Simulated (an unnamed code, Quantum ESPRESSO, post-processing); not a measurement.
# V(100), 5 layers: capacitance across a vacuum gap, part 4 of 6

Wanted: the capacitance of V(100), 5 layers by the effective screening medium.

Quantum ESPRESSO 7.5; plane-wave DFT, PBE, GBRV ultrasoft pseudopotentials; geometry by the unnamed code with PAW datasets.

So far. Step 5 (Ground state): The electrode's potential over the Fermi level goes from 2.896 to 3.687 eV, the far face's from 3.844 to 3.837 eV. Step 6 (Ground state: charge 0.0137 e): The electrode's potential over the Fermi level goes from 3.687 to 4.518 eV, the far face's from 3.837 to 3.835 eV.

**7. SCF with pw.x: charge 0.0274 e**

q4.in reads:

```
&control
  prefix = 'q4'
  outdir = './out'
  pseudo_dir = './pseudo'
  calculation = 'scf'
  tprnfor = .true.
/
&system
  ibrav = 0
  nat = 5
  ntyp = 1
  ecutwfc = 40
  ecutrho = 200
  occupations = 'smearing'
  smearing = 'mv'
  degauss = 0.02
  assume_isolated = 'esm'
  esm_bc = 'bc3'
  tot_charge = 0.0274
/
&electrons
  conv_thr = 1e-08
  mixing_beta = 0.4
  electron_maxstep = 120
  mixing_mode = 'local-TF'
  startingpot = 'file'
/
ATOMIC_SPECIES
  V   50.9415  v_pbe_v1.4.uspp.F.UPF
CELL_PARAMETERS angstrom
  3.02000000000000 0.00000000000000 0.00000000000000
  0.00000000000000 3.02000000000000 0.00000000000000
  0.00000000000000 0.00000000000000 21.04000000000000
ATOMIC_POSITIONS crystal
  V   0.000000000000 0.000000000000 -0.019179151804
  V   0.500000000000 0.500000000000 0.052588909096
  V   0.000000000000 0.000000000000 0.124356969896
  V   0.500000000000 0.500000000000 0.196161573376
  V   -0.000000000000 -0.000000000000 0.256821737355
K_POINTS automatic
  8 8 1 0 0 0
```

The run is started by

```
$ cp -r out/q3.save out/q4.save
$ OMP_NUM_THREADS=1 mpirun -n 4 pw.x -nk 4 -in q4.in > q4.out
```

Log:

```text
[banner, memory and clock lines left out]
Program PWSCF v.7.5 starts
[...]
Message from routine setup:
[...]
number of electrons       =        64.97
     number of Kohn-Sham states=           39
     kinetic-energy cutoff     =      40.0000  Ry
     charge density cutoff     =     200.0000  Ry
[...]
number of k points=    15  Marzari-Vanderbilt smearing, width (Ry)=  0.0200
[...]
Dense  grid:    61879 G-vectors     FFT dimensions: (  25,  25, 180)
[...]
The initial density is read from file :
[...]
negative rho (up, down):  5.733E-03 0.000E+00
     Starting wfcs are   50 randomized atomic wfcs
[...]
negative rho (up, down):  5.682E-03 0.000E+00
[...]
estimated scf accuracy    <       2.50770045 Ry
[...]
negative rho (up, down):  5.561E-03 0.000E+00
[...]
estimated scf accuracy    <       1.54137940 Ry
[...]
negative rho (up, down):  5.550E-03 0.000E+00
[...]
estimated scf accuracy    <       0.02757389 Ry
[...]
negative rho (up, down):  5.545E-03 0.000E+00
[...]
estimated scf accuracy    <       0.00604242 Ry
[...]
negative rho (up, down):  5.535E-03 0.000E+00
[...]
estimated scf accuracy    <       0.05806132 Ry
[...]
negative rho (up, down):  5.536E-03 0.000E+00
[...]
estimated scf accuracy    <       0.03812726 Ry
[...]
negative rho (up, down):  5.537E-03 0.000E+00
[...]
estimated scf accuracy    <       0.00425532 Ry
[...]
negative rho (up, down):  5.523E-03 0.000E+00
[...]
estimated scf accuracy    <       0.01455737 Ry
[...]
negative rho (up, down):  5.529E-03 0.000E+00
[...]
estimated scf accuracy    <       0.00936686 Ry
[...]
negative rho (up, down):  5.534E-03 0.000E+00
[...]
estimated scf accuracy    <       0.00435423 Ry
[...]
negative rho (up, down):  5.526E-03 0.000E+00
[...]
estimated scf accuracy    <       0.00551270 Ry
[...]
negative rho (up, down):  5.526E-03 0.000E+00
[...]
estimated scf accuracy    <       0.00465376 Ry
[...]
negative rho (up, down):  5.749E-03 0.000E+00
[...]
estimated scf accuracy    <       0.00000064 Ry
[...]
negative rho (up, down):  5.746E-03 0.000E+00
[...]
estimated scf accuracy    <       0.00000005 Ry
[...]
negative rho (up, down):  5.743E-03 0.000E+00
[...]
estimated scf accuracy    <       0.00000005 Ry
[...]
negative rho (up, down):  5.745E-03 0.000E+00
[...]
estimated scf accuracy    <       0.00000594 Ry
[...]
negative rho (up, down):  5.747E-03 0.000E+00
[...]
estimated scf accuracy    <       0.00000773 Ry
[...]
negative rho (up, down):  5.747E-03 0.000E+00
[...]
estimated scf accuracy    <       0.00000206 Ry
[...]
negative rho (up, down):  5.745E-03 0.000E+00
[...]
estimated scf accuracy    <       0.00000212 Ry
[...]
negative rho (up, down):  5.745E-03 0.000E+00
[...]
estimated scf accuracy    <       0.00000017 Ry
[...]
negative rho (up, down):  5.744E-03 0.000E+00
[...]
estimated scf accuracy    <       0.00000008 Ry
[...]
negative rho (up, down):  5.744E-03 0.000E+00
[...]
the Fermi energy is    -5.3859 ev
!    total energy              =    -725.15138087 Ry
     estimated scf accuracy    <          5.7E-09 Ry
     smearing contrib. (-TS)   =       0.00203638 Ry
     internal energy E=F+TS    =    -725.15341725 Ry
[...]
one-electron contribution =  -41750.33052487 Ry
     hartree contribution      =   20852.85416826 Ry
     xc contribution           =     -97.88555791 Ry
     ewald contribution        =   20270.20849727 Ry
     convergence has been achieved in  51 iterations
     negative rho (up, down):  5.744E-03 0.000E+00
[...]
Total force =     0.066017     Total SCF correction =     0.000137
[...]
```

Numbers from this step:

- Fermi energy: -5.386 eV
- slope of the potential above: 0.5445 eV/Å
- vacuum line at the upper end of the cell, over the Fermi level: 5.386 eV

The electrode's potential over the Fermi level goes from 4.518 to 5.386 eV, the far face's from 3.835 to 3.835 eV.

**8. Self-consistent run: charge 0.0547 e**

q5.in, as its differences from the input of step 7:

```diff
@@ -1,3 +1,3 @@
 &control
-  prefix = 'q4'
+  prefix = 'q5'
   outdir = './out'
@@ -18,3 +18,3 @@
   esm_bc = 'bc3'
-  tot_charge = 0.0274
+  tot_charge = 0.0547
 /
```

The run is started by

```
$ cp -r out/q4.save out/q5.save
$ OMP_NUM_THREADS=1 mpirun -n 4 pw.x -nk 4 -in q5.in > q5.out
```

Log:

```text
[banner, memory and clock lines left out]
Program PWSCF v.7.5 starts
[...]
Message from routine setup:
[...]
number of electrons       =        64.95
     number of Kohn-Sham states=           39
     kinetic-energy cutoff     =      40.0000  Ry
     charge density cutoff     =     200.0000  Ry
[...]
number of k points=    15  Marzari-Vanderbilt smearing, width (Ry)=  0.0200
[...]
Dense  grid:    61879 G-vectors     FFT dimensions: (  25,  25, 180)
[...]
The initial density is read from file :
[...]
negative rho (up, down):  5.742E-03 0.000E+00
     Starting wfcs are   50 randomized atomic wfcs
[...]
negative rho (up, down):  5.949E-03 0.000E+00
[...]
estimated scf accuracy    <      11.68081905 Ry
[...]
negative rho (up, down):  5.504E-03 0.000E+00
[...]
estimated scf accuracy    <       5.20198243 Ry
[...]
negative rho (up, down):  5.626E-03 0.000E+00
[...]
estimated scf accuracy    <       0.07224961 Ry
[...]
negative rho (up, down):  5.532E-03 0.000E+00
[...]
estimated scf accuracy    <       0.61170694 Ry
[...]
negative rho (up, down):  5.570E-03 0.000E+00
[...]
estimated scf accuracy    <       0.14714526 Ry
[...]
negative rho (up, down):  5.543E-03 0.000E+00
[...]
estimated scf accuracy    <       0.02634979 Ry
[...]
negative rho (up, down):  5.536E-03 0.000E+00
[...]
estimated scf accuracy    <       0.18933528 Ry
[...]
negative rho (up, down):  5.534E-03 0.000E+00
[...]
estimated scf accuracy    <       0.09615660 Ry
[...]
negative rho (up, down):  5.525E-03 0.000E+00
[...]
estimated scf accuracy    <       0.09055214 Ry
[...]
negative rho (up, down):  5.526E-03 0.000E+00
[...]
estimated scf accuracy    <       0.07253132 Ry
[...]
negative rho (up, down):  5.561E-03 0.000E+00
[...]
estimated scf accuracy    <       0.02567513 Ry
[...]
negative rho (up, down):  5.552E-03 0.000E+00
[...]
estimated scf accuracy    <       0.01846688 Ry
[...]
negative rho (up, down):  5.771E-03 0.000E+00
[...]
estimated scf accuracy    <       0.00000035 Ry
[...]
negative rho (up, down):  5.776E-03 0.000E+00
[...]
estimated scf accuracy    <       0.00000069 Ry
[...]
negative rho (up, down):  5.776E-03 0.000E+00
[...]
estimated scf accuracy    <       0.00000084 Ry
[...]
negative rho (up, down):  5.775E-03 0.000E+00
[...]
estimated scf accuracy    <       0.00000030 Ry
[...]
negative rho (up, down):  5.772E-03 0.000E+00
[...]
estimated scf accuracy    <       0.00000168 Ry
[...]
negative rho (up, down):  5.764E-03 0.000E+00
[...]
estimated scf accuracy    <       0.00000052 Ry
[...]
negative rho (up, down):  5.763E-03 0.000E+00
[...]
estimated scf accuracy    <       0.00000031 Ry
[...]
negative rho (up, down):  5.761E-03 0.000E+00
[...]
estimated scf accuracy    <       0.00000087 Ry
[...]
negative rho (up, down):  5.762E-03 0.000E+00
[...]
estimated scf accuracy    <       0.00000017 Ry
[...]
negative rho (up, down):  5.761E-03 0.000E+00
[...]
the Fermi energy is    -7.2059 ev
!    total energy              =    -725.13824207 Ry
     estimated scf accuracy    <          4.0E-09 Ry
     smearing contrib. (-TS)   =       0.00221196 Ry
     internal energy E=F+TS    =    -725.14045404 Ry
[...]
one-electron contribution =  -41741.63422457 Ry
     hartree contribution      =   20844.16192392 Ry
     xc contribution           =     -97.87665065 Ry
     ewald contribution        =   20270.20849727 Ry
     convergence has been achieved in  65 iterations
     negative rho (up, down):  5.761E-03 0.000E+00
[...]
Total force =     0.065958     Total SCF correction =     0.000199
[...]
```

This step gave:

- Fermi energy: -7.206 eV
- vacuum line at the lower end of the cell, over the Fermi level: 3.833 eV
- slope of the potential above: 1.085 eV/Å
- vacuum line at the upper end of the cell, over the Fermi level: 7.205 eV

The electrode's potential over the Fermi level goes from 5.386 to 7.205 eV, the far face's from 3.835 to 3.833 eV.

Gauss's law asks for a slope of 180.95 q/A = 1.085 eV/Å in the gap; the run gives 1.085.

Each curve counts from the Fermi level of its own run.

The potential energy (potential at -0.0274 e) oscillates, so the rows of the table below give means over windows of 1.52 Å about each position, cut where the curve ends. Its maxima inside the range that stand out by 2 % of the span (Å: eV): 0.3: -5.91, 1.9: -5.94, 3.4: -5.92, 4.8: -9.97, 7.8: 3.34. Its minima: -0.3: -14.2, 1.1: -13.9, 2.6: -14.1, 4.2: -14.3, 5.4: -14.6.

The runs together. The potential energy by z; means over each step:

```csv
z (Å),potential at -0.0274 e (eV),potential at -0.0137 e (eV),potential at 0 e (eV),potential at 0.0137 e (eV),potential at 0.0274 e (eV),potential at 0.0547 e (eV)
-9.76,3.86,3.84,3.84,3.84,3.83,3.83
-8.24,3.85,3.84,3.84,3.83,3.83,3.83
-6.72,3.85,3.84,3.83,3.83,3.83,3.83
-5.20,3.84,3.83,3.83,3.83,3.83,3.83
-3.68,3.79,3.78,3.78,3.78,3.78,3.79
-2.16,2.70,2.69,2.69,2.69,2.69,2.69
-0.64,-8.79,-8.79,-8.79,-8.79,-8.79,-8.79
0.88,-9.99,-9.99,-9.99,-9.99,-9.99,-9.99
2.40,-10.1,-10.1,-10.1,-10.1,-10.1,-10.1
3.92,-10.5,-10.5,-10.5,-10.5,-10.4,-10.4
5.44,-10.4,-10.4,-10.4,-10.4,-10.4,-10.4
6.96,2.11,2.10,2.10,2.11,2.14,2.23
8.48,3.15,3.37,3.63,3.92,4.24,4.97
10.00,2.52,3.08,3.68,4.33,5.00,6.45
```

**9. Potential against charge, and the capacitance**

This step gave:

```
mean capacitance (straight-line fit) : 2.845 μF/cm²
effective gap ε₀/C                   : 3.112 Å
```

The electrode's potential less the Fermi level by charge of the slab:

```csv
charge of the slab (1e13 e/cm²),electrode's potential less the Fermi level (eV)
-3.00,2.15
-1.50,2.90
0.00,3.69
1.50,4.52
3.00,5.39
6.00,7.21
```

Table of differential capacitance by charge of the slab:

```csv
charge of the slab (1e13 e/cm²),differential capacitance (μF/cm²)
-2.25,3.23
-0.75,3.04
0.75,2.90
2.25,2.77
4.50,2.64
```

**10. Ground state: constant Fermi level -4.0 eV**

GC-SCF turns the question round: the Fermi level is set (gcscf_mu, against the electrode) and the charge is found.

mu0.in, as its differences from the input of step 8:

```diff
@@ -1,3 +1,3 @@
 &control
-  prefix = 'q5'
+  prefix = 'mu0'
   outdir = './out'
@@ -18,10 +18,14 @@
   esm_bc = 'bc3'
-  tot_charge = 0.0547
+  lgcscf = .true.
+  gcscf_mu = -4.0
+  gcscf_conv_thr = 0.001
 /
 &electrons
-  conv_thr = 1e-08
-  mixing_beta = 0.4
-  electron_maxstep = 120
-  mixing_mode = 'local-TF'
-  startingpot = 'file'
+  conv_thr = 1e-09
+  mixing_beta = 0.2
+  electron_maxstep = 160
+  mixing_mode = 'TF'
+  diagonalization = 'rmm-davidson'
+  diago_rmm_conv = .false.
+  diago_full_acc = .true.
 /
```

The run is started by

```
$ OMP_NUM_THREADS=1 mpirun -n 4 pw.x -nk 4 -in mu0.in > mu0.out
```

Log:

```text
[banner, memory and clock lines left out]
Program PWSCF v.7.5 starts
[citation notice left out]

[...]
Message from routine iosys:
[...]
Message from routine setup:
[...]
bravais-lattice index     =            0
     lattice parameter (alat)  =       5.7070  a.u.
     unit-cell volume          =    1294.9596 (a.u.)^3
     number of atoms/cell      =            5
     number of atomic types    =            1
     number of electrons       =        65.00
     number of Kohn-Sham states=           40
     kinetic-energy cutoff     =      40.0000  Ry
     charge density cutoff     =     200.0000  Ry
     scf convergence threshold =      1.0E-09
     mixing beta               =       0.2000
     number of iterations used =            8  TF        mixing
     Exchange-correlation=  SLA  PW   PBX  PBC
                           (   1   4   3   4   0   0   0)

     Effective Screening Medium Method
     Boundary Conditions: Vacuum-Slab-Metal
     total charge in unit cell        =   0.0000
     grid points for fit at edges     =        4

     >>>>> Grand-Canonical SCF is activated <<<<<
     Initial Total Charge  =     0.000000 e
     Target Fermi Energy   =    -4.000000 eV
     Thr. of Fermi Energy  =     0.001000 eV
     Wave-shift of Kerker  =     0.400000 bohr^-1
     Wave-shift of Hartree =     1.500000 bohr^-1
     Mixing Rate of Fermi  =     0.050000

[...]
PseudoPot. # 1 for V  read from file:
     ./pseudo/v_pbe_v1.4.uspp.F.UPF
     Pseudo is Ultrasoft + core correction, Zval = 13.0
     Generated by new atomic code, or converted to UPF format
     Using radial grid of  853 points,  6 beta functions with:
                l(1) =   0
                l(2) =   0
                l(3) =   1
                l(4) =   1
                l(5) =   2
                l(6) =   2
     Q(r) pseudized with  8 coefficients,  rinner =    1.100   1.100   1.100
                                                       1.100   1.100

     atomic species   valence    mass     pseudopotential
     V                13.00    50.94150     V ( 1.00)

      8 Sym. Ops. (no inversion) found

[...]
number of k points=    15  Marzari-Vanderbilt smearing, width (Ry)=  0.0200
[...]
Dense  grid:    61879 G-vectors     FFT dimensions: (  25,  25, 180)

     Smooth grid:    44357 G-vectors     FFT dimensions: (  24,  24, 162)

     Check: negative core charge=   -0.000003

     Initial potential from superposition of free atoms

     starting charge      64.9939, renormalised to      65.0000

     negative rho (up, down):  4.044E-03 0.000E+00
     Starting wfcs are   50 randomized atomic wfcs

     Self-consistent Calculation

     iteration #  1     ecut=    40.00 Ry     beta= 0.20
     Davidson diagonalization with overlap
     ethr =  1.00E-05,  avg # of iterations = 43.9

     negative rho (up, down):  4.838E-03 0.000E+00

     total energy              =    -725.13892001 Ry
     estimated scf accuracy    <       0.95666142 Ry

     total charge of GC-SCF    =      -0.01786091 e
     the Fermi energy          =      -8.74582745 eV
                        (error :       4.74582745 eV)

     iteration #  2     ecut=    40.00 Ry     beta= 0.20
[...]
negative rho (up, down):  4.645E-03 0.000E+00

[...]
total energy              =    -725.30294954 Ry
     estimated scf accuracy    <       1.22056227 Ry

     total charge of GC-SCF    =      -0.02738946 e
     the Fermi energy          =      -6.37557431 eV
                        (error :       2.37557431 eV)

     iteration #  3     ecut=    40.00 Ry     beta= 0.20
     RMM-DIIS diagonalization
[...]
negative rho (up, down):  4.779E-03 0.000E+00

[...]
total energy              =    -725.33603281 Ry
     estimated scf accuracy    <       0.20202587 Ry

     total charge of GC-SCF    =      -0.02913074 e
     the Fermi energy          =      -4.94233151 eV
                        (error :       0.94233151 eV)

     iteration #  4     ecut=    40.00 Ry     beta= 0.20
     RMM-DIIS diagonalization
[...]
negative rho (up, down):  5.114E-03 0.000E+00

[...]
total energy              =    -725.22434864 Ry
     estimated scf accuracy    <       0.11230579 Ry

     total charge of GC-SCF    =      -0.03631980 e
     the Fermi energy          =      -4.85949162 eV
                        (error :       0.85949162 eV)

     iteration #  5     ecut=    40.00 Ry     beta= 0.20
[...]
negative rho (up, down):  5.505E-03 0.000E+00

[...]
total energy              =    -725.17589750 Ry
     estimated scf accuracy    <       0.13655209 Ry

     total charge of GC-SCF    =      -0.03508395 e
     the Fermi energy          =      -3.92221286 eV
                        (error :       0.07778714 eV)

     iteration #  6     ecut=    40.00 Ry     beta= 0.20
     RMM-DIIS diagonalization
[...]
negative rho (up, down):  5.479E-03 0.000E+00

[...]
total energy              =    -725.17170159 Ry
     estimated scf accuracy    <       0.15150856 Ry

     total charge of GC-SCF    =      -0.03304210 e
     the Fermi energy          =      -3.83303405 eV
                        (error :       0.16696595 eV)

[...]
iteration # 48     ecut=    40.00 Ry     beta= 0.20
     RMM-DIIS diagonalization
[...]
negative rho (up, down):  5.709E-03 0.000E+00

[...]
total energy              =    -725.16182268 Ry
     estimated scf accuracy    <          3.9E-09 Ry

     total charge of GC-SCF    =       0.00516058 e
     the Fermi energy          =      -3.99953892 eV
                        (error :       0.00046108 eV)

     iteration # 49     ecut=    40.00 Ry     beta= 0.20
     RMM-DIIS diagonalization
[...]
negative rho (up, down):  5.718E-03 0.000E+00

[...]
total energy              =    -725.16178211 Ry
     estimated scf accuracy    <          1.8E-09 Ry

     total charge of GC-SCF    =       0.00518302 e
     the Fermi energy          =      -3.99963687 eV
                        (error :       0.00036313 eV)

     iteration # 50     ecut=    40.00 Ry     beta= 0.20
[...]
negative rho (up, down):  5.725E-03 0.000E+00

[...]
total energy              =    -725.16178360 Ry
     estimated scf accuracy    <          1.1E-09 Ry

     total charge of GC-SCF    =       0.00518939 e
     the Fermi energy          =      -3.99974410 eV
                        (error :       0.00025590 eV)

     iteration # 51     ecut=    40.00 Ry     beta= 0.20
     RMM-DIIS diagonalization
[...]
negative rho (up, down):  5.727E-03 0.000E+00

[...]
End of self-consistent calculation

          k = 0.0000 0.0000 0.0000 (  5501 PWs)   bands (ev):

   -68.2279 -68.0785 -67.8264 -67.6782 -67.5015 -42.1328 -42.0455 -42.0147
   -42.0147 -41.9132 -41.9132 -41.7778 -41.6451 -41.6451 -41.5384 -41.3910
   -41.3910 -41.2824 -41.1771 -41.1771 -10.1448  -8.7910  -7.2080  -6.9619
    -6.7574  -6.3763  -6.1829  -4.7752  -4.0073  -3.8933  -3.8140  -3.7733
    -3.7733  -3.5884  -3.5884  -3.3687  -3.3687  -3.2844  -3.1343  -2.3853

          k = 0.0000 0.1250 0.0000 (  5505 PWs)   bands (ev):

   -68.2241 -68.0714 -67.8189 -67.6811 -67.5070 -42.1383 -42.0709 -42.0433
   -42.0064 -41.9399 -41.8954 -41.7540 -41.7080 -41.6363 -41.4867 -41.4239
   -41.3992 -41.2580 -41.1955 -41.1934  -9.8480  -8.5359  -7.0533  -6.8163
    -6.5900  -6.3382  -6.0089  -4.8302  -4.2091  -4.1991  -4.0119  -3.9997
    -3.7406  -3.6822  -3.5773  -3.4752  -3.2200  -2.8836  -2.8055  -2.6569

[...]
the Fermi energy is    -3.9998 ev

!    total energy              =    -725.16163648 Ry
     estimated scf accuracy    <          5.5E-10 Ry

!    total charge of GC-SCF    =       0.00526449 e
     smearing contrib. (-TS)   =       0.00193391 Ry
     internal energy E=F+TS    =    -725.16357039 Ry

     The total energy is F=E-TS. E is the sum of the following terms:
     one-electron contribution =  -41756.94675352 Ry
     hartree contribution      =   20859.46787149 Ry
     xc contribution           =     -97.89163790 Ry
     ewald contribution        =   20270.20849727 Ry
     pot.stat. contrib. (-muN) =      -0.00154773 Ry

     convergence has been achieved in  51 iterations

     negative rho (up, down):  5.727E-03 0.000E+00

     Forces acting on atoms (cartesian axes, Ry/au):

     atom    1 type  1   force =     0.00000000    0.00000000    0.05116487
     atom    2 type  1   force =     0.00000000    0.00000000   -0.04007169
     atom    3 type  1   force =     0.00000000    0.00000000   -0.01104329
     atom    4 type  1   force =     0.00000000    0.00000000    0.00206425
     atom    5 type  1   force =     0.00000000    0.00000000   -0.00242562

     Total force =     0.065998     Total SCF correction =     0.000117

[...]
```

Numbers from this step:

| Quantity | Value |
| --- | --- |
| Fermi energy | -4.000 eV |
| charge found by GC-SCF | 0.005264 e |
| vacuum line at the lower end of the cell, over the Fermi level | 3.836 eV |
| slope of the potential above | 0.1076 eV/Å |
| vacuum line at the upper end of the cell, over the Fermi level | 4.001 eV |

The potential energy, planar mean oscillates, so the rows of the table below give means over windows of 1.52 Å about each position, cut where the curve ends. Its maxima inside the range that stand out by 2 % of the span (Å: eV): 0.3: -5.91, 1.9: -5.94, 3.4: -5.92, 4.8: -9.97. Its minima: -0.3: -14.2, 1.1: -13.9, 2.6: -14.1, 4.2: -14.3, 5.4: -14.6.

Electrostatic potential energy of an electron; zero at the Fermi level. Table of potential energy, planar mean by z; means over each step:

```csv
z (Å),"potential energy, planar mean (eV)"
-9.76,3.84
-8.24,3.83
-6.72,3.83
-5.20,3.83
-3.68,3.78
-2.16,2.69
-0.64,-8.79
0.88,-9.99
2.40,-10.1
3.92,-10.5
5.44,-10.4
6.96,2.10
8.48,3.73
10.00,3.93
```

Gauss's law asks for a slope of 180.95 q/A = 0.104 eV/Å in the gap; the run gives 0.108.

(Part 4 of 6 ends here.)

[Logs are printed without paths, hosts, clocks, repeated set-up lines and the standing remarks that a program may print on its own settings, such as how far it seeks lower states.]

[Hosts, paths, dates, database ids (printed as entryN), source tags and the programs' standing remarks are cut or masked in the printed files.]

[Maps of the electrostatic potential energy from the unnamed code leave out the sawtooth potential of an applied field or a dipole correction, so their vacuum need not be flat; planar profiles and work functions include it.]
